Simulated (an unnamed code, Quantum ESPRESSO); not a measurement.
# Gate doping of 1T-CdCl2, 1 layer, part 3 of 7

Wanted: induced charge and band edges of 1T-CdCl2, 1 layer beside a charged plate.

Quantum ESPRESSO 7.5; plane-wave DFT, PBE, GBRV ultrasoft pseudopotentials; geometry by the unnamed code with PAW datasets.

So far. Step 3 (Self-consistent run: neutral sheet, no gate): The run needed 15 iterations to bring the estimated error under 1e-07 Ry.

### Step 6. Band structure: neutral sheet, no gate

The density is frozen and the levels are solved along a path.

Input file g0.bands.in:

```
&control
  prefix = 'g0.bands'
  outdir = './out'
  pseudo_dir = './pseudo'
  calculation = 'bands'
  tefield = .true.
  dipfield = .true.
/
&system
  ibrav = 0
  nat = 3
  ntyp = 2
  ecutwfc = 40
  ecutrho = 200
  occupations = 'smearing'
  smearing = 'fd'
  degauss = 0.004
  edir = 3
  emaxpos = 0.231812
  eopreg = 0.01
  eamp = 0.0
  nbnd = 19
/
&electrons
  conv_thr = 1e-07
  mixing_beta = 0.4
  electron_maxstep = 120
  mixing_mode = 'local-TF'
/
ATOMIC_SPECIES
  Cl  35.4500  cl_pbe_v1.4.uspp.F.UPF
  Cd  112.4140  cd_pbe_v1.uspp.F.UPF
CELL_PARAMETERS angstrom
  3.91500282318327 0.00000000000000 -0.00000000000000
  -1.95750141159163 3.39049190076451 0.00000000000000
  -0.00000000000000 0.00000000000000 23.78885438200000
ATOMIC_POSITIONS crystal
  Cl  0.666666666667 0.333333333333 0.439858430575
  Cd  -0.000000000000 -0.000000000000 0.499999984735
  Cl  0.333333333333 0.666666666667 0.560141584690
K_POINTS crystal_b
4
  0.0000000000 0.0000000000 0.0000000000 14
  0.5000000000 0.0000000000 0.0000000000 14
  0.3333333333 0.3333333333 0.0000000000 14
  0.0000000000 0.0000000000 0.0000000000 1
```

The run is started by

```
cp -r out/g0.save out/g0.bands.save
cp out/g0.xml out/g0.bands.xml
OMP_NUM_THREADS=1 mpirun -n 4 pw.x -nk 4 -in g0.bands.in > g0.bands.out
```

Log:

```text
[banner, memory and clock lines left out]
Program PWSCF v.7.5 starts

          URL

     Presently no symmetry can be used with electric field

     Atomic positions and unit cell read from directory:
     ./out/g0.bands.save/

     G-vector sticks info

     bravais-lattice index     =            0
     lattice parameter (alat)  =       7.3983  a.u.
     unit-cell volume          =    2130.9091 (a.u.)^3
     number of atoms/cell      =            3
     number of atomic types    =            2
     number of electrons       =        26.00
     number of Kohn-Sham states=           19
     kinetic-energy cutoff     =      40.0000  Ry
     charge density cutoff     =     200.0000  Ry
     Exchange-correlation= SLA  PW   PBE  PBE
                           (   1   4   3   4   0   0   0)

     celldm(1)=   7.398283  celldm(2)=   0.000000  celldm(3)=   0.000000
     celldm(4)=   0.000000  celldm(5)=   0.000000  celldm(6)=   0.000000

     crystal axes: (cart. coord. in units of alat)
               a(1) = (   1.000000   0.000000  -0.000000 )
               a(2) = (  -0.500000   0.866025   0.000000 )
               a(3) = (  -0.000000   0.000000   6.076331 )

     reciprocal axes: (cart. coord. in units 2 pi/alat)
               b(1) = (  1.000000  0.577350  0.000000 )
               b(2) = ( -0.000000  1.154701 -0.000000 )
               b(3) = (  0.000000  0.000000  0.164573 )

     PseudoPot. # 1 for Cl read from file:
     ./pseudo/cl_pbe_v1.4.uspp.F.UPF
     Pseudo is Ultrasoft + core correction, Zval =  7.0
     Generated by new atomic code, or converted to UPF format
     Using radial grid of  909 points,  6 beta functions with:
                l(1) =   0
                l(2) =   0
                l(3) =   1
                l(4) =   1
                l(5) =   2
                l(6) =   2
     Q(r) pseudized with  8 coefficients,  rinner =    1.300   1.300   1.300
                                                       1.300   1.300

     PseudoPot. # 2 for Cd read from file:
     ./pseudo/cd_pbe_v1.uspp.F.UPF
     Pseudo is Ultrasoft + core correction, Zval = 12.0
     Generated by new atomic code, or converted to UPF format
     Using radial grid of  889 points,  6 beta functions with:
                l(1) =   0
                l(2) =   0
                l(3) =   1
                l(4) =   1
                l(5) =   2
                l(6) =   2
     Q(r) pseudized with  6 coefficients,  rinner =    1.000   1.000   1.000
                                                       1.000   1.000

     atomic species   valence    mass     pseudopotential
     Cl                7.00    35.45000     Cl( 1.00)
     Cd               12.00   112.41400     Cd( 1.00)

     No symmetry found

   Cartesian axes

     site n.     atom                  positions (alat units)
         1        Cl     tau(   1) = (   0.5000000   0.2886751   2.6727256  )
         2        Cd     tau(   2) = (   0.0000000   0.0000000   3.0381656  )
         3        Cl     tau(   3) = (  -0.0000000   0.5773503   3.4036059  )

     number of k points=    43  Fermi-Dirac smearing, width (Ry)=  0.0040
                       cart. coord. in units 2pi/alat
        k(    1) = (   0.0000000   0.0000000   0.0000000), wk =   0.0465116
        k(    2) = (   0.0357143   0.0206197   0.0000000), wk =   0.0465116
        k(    3) = (   0.0714286   0.0412393   0.0000000), wk =   0.0465116
        k(    4) = (   0.1071429   0.0618590   0.0000000), wk =   0.0465116
        k(    5) = (   0.1428571   0.0824786   0.0000000), wk =   0.0465116
        k(    6) = (   0.1785714   0.1030983   0.0000000), wk =   0.0465116
        k(    7) = (   0.2142857   0.1237179   0.0000000), wk =   0.0465116
        k(    8) = (   0.2500000   0.1443376   0.0000000), wk =   0.0465116
        k(    9) = (   0.2857143   0.1649572   0.0000000), wk =   0.0465116
        k(   10) = (   0.3214286   0.1855769   0.0000000), wk =   0.0465116
        k(   11) = (   0.3571429   0.2061965   0.0000000), wk =   0.0465116
        k(   12) = (   0.3928571   0.2268162   0.0000000), wk =   0.0465116
        k(   13) = (   0.4285714   0.2474358   0.0000000), wk =   0.0465116
        k(   14) = (   0.4642857   0.2680555   0.0000000), wk =   0.0465116
        k(   15) = (   0.5000000   0.2886751   0.0000000), wk =   0.0465116
        k(   16) = (   0.4880952   0.3092948   0.0000000), wk =   0.0465116
        k(   17) = (   0.4761905   0.3299144   0.0000000), wk =   0.0465116
        k(   18) = (   0.4642857   0.3505341   0.0000000), wk =   0.0465116
        k(   19) = (   0.4523810   0.3711537   0.0000000), wk =   0.0465116
        k(   20) = (   0.4404762   0.3917734   0.0000000), wk =   0.0465116
        k(   21) = (   0.4285714   0.4123930   0.0000000), wk =   0.0465116
        k(   22) = (   0.4166667   0.4330127   0.0000000), wk =   0.0465116
        k(   23) = (   0.4047619   0.4536324   0.0000000), wk =   0.0465116
        k(   24) = (   0.3928571   0.4742520   0.0000000), wk =   0.0465116
        k(   25) = (   0.3809524   0.4948717   0.0000000), wk =   0.0465116
        k(   26) = (   0.3690476   0.5154913   0.0000000), wk =   0.0465116
        k(   27) = (   0.3571429   0.5361110   0.0000000), wk =   0.0465116
        k(   28) = (   0.3452381   0.5567306   0.0000000), wk =   0.0465116
        k(   29) = (   0.3333333   0.5773503   0.0000000), wk =   0.0465116
        k(   30) = (   0.3095238   0.5361110   0.0000000), wk =   0.0465116
        k(   31) = (   0.2857143   0.4948717   0.0000000), wk =   0.0465116
        k(   32) = (   0.2619048   0.4536324   0.0000000), wk =   0.0465116
        k(   33) = (   0.2380952   0.4123930   0.0000000), wk =   0.0465116
        k(   34) = (   0.2142857   0.3711537   0.0000000), wk =   0.0465116
        k(   35) = (   0.1904762   0.3299144   0.0000000), wk =   0.0465116
        k(   36) = (   0.1666667   0.2886751   0.0000000), wk =   0.0465116
        k(   37) = (   0.1428571   0.2474358   0.0000000), wk =   0.0465116
        k(   38) = (   0.1190476   0.2061965   0.0000000), wk =   0.0465116
        k(   39) = (   0.0952381   0.1649572   0.0000000), wk =   0.0465116
        k(   40) = (   0.0714286   0.1237179   0.0000000), wk =   0.0465116
        k(   41) = (   0.0476190   0.0824786   0.0000000), wk =   0.0465116
        k(   42) = (   0.0238095   0.0412393   0.0000000), wk =   0.0465116
        k(   43) = (   0.0000000   0.0000000   0.0000000), wk =   0.0465116

     Dense  grid:   101795 G-vectors     FFT dimensions: (  36,  36, 216)

     Smooth grid:    72739 G-vectors     FFT dimensions: (  30,  30, 192)

     The potential is recalculated from file :
     ./out/g0.bands.save/charge-density

[...]
k = 0.3571 0.2062 0.0000 (  9133 PWs)   bands (ev):

   -18.4865 -18.3131 -11.6675 -11.5881 -11.4055 -11.3346 -11.3175  -8.3522
    -7.4924  -6.6368  -6.4718  -5.6385  -5.4851  -0.5835   1.6641   3.4884
     3.5684   3.9149   4.1919

          k = 0.3929 0.2268 0.0000 (  9105 PWs)   bands (ev):

   -18.4453 -18.3186 -11.6660 -11.5927 -11.3979 -11.3008 -11.2923  -8.4116
    -7.6346  -6.7001  -6.5055  -5.6093  -5.4864  -0.6183   1.6678   3.7334
     3.7901   4.2233   4.3499

          k = 0.4286 0.2474 0.0000 (  9071 PWs)   bands (ev):

   -18.4096 -18.3270 -11.6658 -11.5988 -11.3914 -11.2871 -11.2573  -8.4562
    -7.7433  -6.7477  -6.5258  -5.5879  -5.4873  -0.6544   1.6686   3.8581
     4.0448   4.3710   4.4079

          k = 0.4643 0.2681 0.0000 (  9066 PWs)   bands (ev):

   -18.3803 -18.3393 -11.6659 -11.6036 -11.3872 -11.2782 -11.2341  -8.4838
    -7.8117  -6.7772  -6.5364  -5.5749  -5.4879  -0.6804   1.6674   3.9407
     4.1157   4.3999   4.5648

          k = 0.5000 0.2887 0.0000 (  9076 PWs)   bands (ev):

   -18.3600 -18.3538 -11.6660 -11.6053 -11.3857 -11.2751 -11.2260  -8.4931
    -7.8351  -6.7872  -6.5397  -5.5705  -5.4881  -0.6897   1.6667   3.9752
     4.1057   4.3968   4.7509

          k = 0.4881 0.3093 0.0000 (  9072 PWs)   bands (ev):

   -18.3595 -18.3537 -11.6648 -11.6039 -11.3857 -11.2759 -11.2270  -8.4929
    -7.8313  -6.7947  -6.5409  -5.5699  -5.4941  -0.6820   1.6816   3.9767
     4.1095   4.3784   4.7505

          k = 0.4762 0.3299 0.0000 (  9064 PWs)   bands (ev):

   -18.3582 -18.3532 -11.6613 -11.5998 -11.3856 -11.2785 -11.2300  -8.4923
    -7.8201  -6.8164  -6.5448  -5.5680  -5.5117  -0.6595   1.7256   3.9783
     4.1204   4.3321   4.7492

          k = 0.4643 0.3505 0.0000 (  9072 PWs)   bands (ev):

   -18.3560 -18.3523 -11.6555 -11.5930 -11.3854 -11.2827 -11.2351  -8.4914
    -7.8015  -6.8509  -6.5521  -5.5657  -5.5389  -0.6237   1.7973   3.9695
     4.1375   4.2811   4.7476

          k = 0.4524 0.3712 0.0000 (  9066 PWs)   bands (ev):

   -18.3531 -18.3512 -11.6475 -11.5838 -11.3853 -11.2884 -11.2420  -8.4902
    -7.7759  -6.8958  -6.5643  -5.5728  -5.5636  -0.5769   1.8940   3.9323
     4.1591   4.2551   4.7466

          k = 0.4405 0.3918 0.0000 (  9072 PWs)   bands (ev):

   -18.3498 -18.3496 -11.6374 -11.5725 -11.3851 -11.2955 -11.2506  -8.4888
    -7.7436  -6.9484  -6.5830  -5.6097  -5.5626  -0.5222   2.0125   3.8610
     4.1822   4.2681   4.7484

          k = 0.4286 0.4124 0.0000 (  9070 PWs)   bands (ev):

   -18.3481 -18.3457 -11.6253 -11.5596 -11.3850 -11.3036 -11.2607  -8.4874
    -7.7051  -7.0056  -6.6100  -5.6453  -5.5635  -0.4630   2.1485   3.7699
     4.2027   4.3109   4.7563

          k = 0.4167 0.4330 0.0000 (  9064 PWs)   bands (ev):

   -18.3461 -18.3416 -11.6117 -11.5457 -11.3849 -11.3124 -11.2720  -8.4860
    -7.6610  -7.0647  -6.6466  -5.6760  -5.5668  -0.4031   2.2974   3.6736
     4.2159   4.3718   4.7747

          k = 0.4048 0.4536 0.0000 (  9064 PWs)   bands (ev):

   -18.3439 -18.3375 -11.5967 -11.5314 -11.3849 -11.3218 -11.2840  -8.4849
    -7.6119  -7.1227  -6.6932  -5.6988  -5.5728  -0.3460   2.4541   3.5801
     4.2178   4.4429   4.8068

          k = 0.3929 0.4743 0.0000 (  9052 PWs)   bands (ev):

   -18.3416 -18.3337 -11.5807 -11.5179 -11.3846 -11.3313 -11.2964  -8.4841
    -7.5590  -7.1772  -6.7487  -5.7121  -5.5817  -0.2946   2.6126   3.4936
     4.2074   4.5172   4.8529

          k = 0.3810 0.4949 0.0000 (  9042 PWs)   bands (ev):

   -18.3391 -18.3304 -11.5643 -11.5065 -11.3836 -11.3406 -11.3084  -8.4837
    -7.5037  -7.2259  -6.8102  -5.7160  -5.5934  -0.2515   2.7666   3.4162
     4.1870   4.5877   4.9090

          k = 0.3690 0.5155 0.0000 (  9038 PWs)   bands (ev):

   -18.3365 -18.3280 -11.5479 -11.4989 -11.3812 -11.3492 -11.3194  -8.4838
    -7.4481  -7.2671  -6.8735  -5.7114  -5.6078  -0.2181   2.9089   3.3482
     4.1618   4.6467   4.9546

          k = 0.3571 0.5361 0.0000 (  9054 PWs)   bands (ev):

   -18.3339 -18.3267 -11.5325 -11.4963 -11.3769 -11.3567 -11.3289  -8.4843
    -7.3961  -7.2995  -6.9319  -5.7000  -5.6247  -0.1951   3.0317   3.2890
     4.1377   4.6891   4.9812

          k = 0.3452 0.5567 0.0000 (  9058 PWs)   bands (ev):

   -18.3312 -18.3268 -11.5186 -11.4994 -11.3711 -11.3626 -11.3359  -8.4848
    -7.3547  -7.3220  -6.9760  -5.6835  -5.6434  -0.1820   3.1274   3.2370
     4.1209   4.7142   5.0096

          k = 0.3333 0.5774 0.0000 (  9054 PWs)   bands (ev):

   -18.3286 -18.3285 -11.5073 -11.5073 -11.3665 -11.3665 -11.3388  -8.4851
    -7.3342  -7.3342  -6.9931  -5.6638  -5.6637  -0.1780   3.1900   3.1901
     4.1151   4.7227   5.0332

          k = 0.3095 0.5361 0.0000 (  9046 PWs)   bands (ev):

   -18.3379 -18.3234 -11.5323 -11.4939 -11.3699 -11.3678 -11.3286  -8.4827
    -7.3631  -7.3284  -6.9315  -5.7063  -5.6208  -0.1909   3.1018   3.2160
     4.1292   4.6793   4.9511

          k = 0.2857 0.4949 0.0000 (  9078 PWs)   bands (ev):

   -18.3563 -18.3187 -11.5616 -11.4918 -11.3811 -11.3650 -11.3143  -8.4722
    -7.4144  -7.2864  -6.8035  -5.7467  -5.5820  -0.2207   3.0054   3.1494
     4.1340   4.5348   4.8306

          k = 0.2619 0.4536 0.0000 (  9083 PWs)   bands (ev):

   -18.3843 -18.3146 -11.5895 -11.4961 -11.3944 -11.3659 -11.3065  -8.4486
    -7.4316  -7.2162  -6.6587  -5.7785  -5.5554  -0.2570   2.8863   3.0400
     4.0949   4.3200   4.6886

          k = 0.2381 0.4124 0.0000 (  9085 PWs)   bands (ev):

   -18.4218 -18.3114 -11.6135 -11.5039 -11.4090 -11.3747 -11.3076  -8.4090
    -7.3970  -7.1273  -6.5137  -5.7951  -5.5460  -0.2949   2.7400   2.9110
     3.9958   4.0760   4.4966

          k = 0.2143 0.3712 0.0000 (  9093 PWs)   bands (ev):

   -18.4676 -18.3091 -11.6335 -11.5161 -11.4244 -11.3898 -11.3172  -8.3525
    -7.3068  -7.0283  -6.3758  -5.7913  -5.5559  -0.3373   2.5775   2.7640
     3.8034   3.8095   4.1957

          k = 0.1905 0.3299 0.0000 (  9107 PWs)   bands (ev):

   -18.5195 -18.3077 -11.6507 -11.5367 -11.4405 -11.4044 -11.3329  -8.2815
    -7.1648  -6.9243  -6.2491  -5.7649  -5.5843  -0.3946   2.4244   2.5887
     3.5221   3.5245   3.9257

          k = 0.1667 0.2887 0.0000 (  9133 PWs)   bands (ev):

   -18.5751 -18.3072 -11.6671 -11.5681 -11.4578 -11.4123 -11.3507  -8.2010
    -6.9799  -6.8153  -6.1358  -5.7187  -5.6276  -0.4827   2.3116   2.3733
     3.2216   3.2394   3.7025

          k = 0.1429 0.2474 0.0000 (  9139 PWs)   bands (ev):

   -18.6314 -18.3074 -11.6840 -11.6073 -11.4775 -11.4124 -11.3662  -8.1186
    -6.7655  -6.6970  -6.0370  -5.6792  -5.6595  -0.6152   2.1137   2.2594
     2.9395   2.9880   3.5134

          k = 0.1190 0.2062 0.0000 (  9141 PWs)   bands (ev):

   -18.6851 -18.3082 -11.7020 -11.6486 -11.5000 -11.4074 -11.3762  -8.0425
    -6.5644  -6.5397  -5.9547  -5.7274  -5.5970  -0.7939   1.8192   2.2590
     2.6978   2.7895   3.3680

          k = 0.0952 0.1650 0.0000 (  9141 PWs)   bands (ev):

   -18.7336 -18.3093 -11.7202 -11.6870 -11.5235 -11.4001 -11.3809  -7.9789
    -6.4175  -6.3274  -5.9057  -5.7411  -5.5402  -1.0045   1.5117   2.2583
     2.5020   2.6686   3.2948

          k = 0.0714 0.1237 0.0000 (  9149 PWs)   bands (ev):

   -18.7741 -18.3105 -11.7371 -11.7193 -11.5449 -11.3925 -11.3820  -7.9310
    -6.2645  -6.1584  -5.9145  -5.6791  -5.4966  -1.2201   1.2211   2.2097
     2.3515   2.6202   3.2574

          k = 0.0476 0.0825 0.0000 (  9143 PWs)   bands (ev):

   -18.8046 -18.3115 -11.7510 -11.7435 -11.5617 -11.3860 -11.3814  -7.8987
    -6.1234  -6.0509  -5.9440  -5.5776  -5.4701  -1.4084   0.9800   2.1422
     2.2448   2.5903   3.1635

          k = 0.0238 0.0412 0.0000 (  9161 PWs)   bands (ev):

   -18.8236 -18.3122 -11.7602 -11.7583 -11.5723 -11.3818 -11.3806  -7.8804
    -6.0198  -5.9966  -5.9666  -5.4910  -5.4594  -1.5377   0.8196   2.0928
     2.1810   2.5651   3.1058

          k = 0.0000 0.0000 0.0000 (  9157 PWs)   bands (ev):

   -18.8300 -18.3125 -11.7633 -11.7633 -11.5759 -11.3802 -11.3802  -7.8745
    -5.9809  -5.9809  -5.9743  -5.4576  -5.4576  -1.5839   0.7631   2.0753
     2.1598   2.5551   3.0863

     XML data file, pseudopotentials, collected wavefunctions

[key lines of the parts left out:]
Dipole field          0.0000 Ry au,
```

Read from the output:

| Item | Value |
| --- | --- |
| valence top, on the run's zero | -5.458 eV |
| conduction bottom, on the run's zero | -1.584 eV |

Band numbers count within the set of bands kept for display. The electronic bands at the labelled points (eV, zero at the highest filled level of the SCF mesh; v1 is the highest filled band, c1 the lowest empty one):

| point | v4 | v3 | v2 | v1 | c1 | c2 |
| --- | --- | --- | --- | --- | --- | --- |
| Γ | -0.52 | -0.52 | 0.00 | 0.00 | 3.87 | 6.22 |
| halfway | -0.93 | -0.79 | -0.30 | -0.02 | 4.80 | 7.13 |
| M | -1.33 | -1.08 | -0.11 | -0.03 | 4.77 | 7.12 |
| halfway | -1.61 | -1.19 | -0.22 | -0.11 | 5.05 | 7.75 |
| K | -1.88 | -1.54 | -0.21 | -0.21 | 5.28 | 8.65 |
| halfway | -1.36 | -0.68 | -0.26 | -0.17 | 4.97 | 7.77 |
| Γ | -0.52 | -0.52 | 0.00 | 0.00 | 3.87 | 6.22 |

Along this path the valence top lies at Γ and the conduction bottom at Γ. The valence levels at Γ and M lie only 0.03 eV apart, so strain, functional or spin-orbit coupling can change their order.

[end of part 3 of 7]

[Logs are printed without paths, hosts, clocks, repeated set-up lines and the standing remarks that a program may print on its own settings, such as how far it seeks lower states.]

[Hosts, paths, dates, database ids (printed as entryN), source tags and the programs' standing remarks are cut or masked in the printed files.]

[Maps of the electrostatic potential energy from the unnamed code leave out the sawtooth potential of an applied field or a dipole correction, so their vacuum need not be flat; planar profiles and work functions include it.]
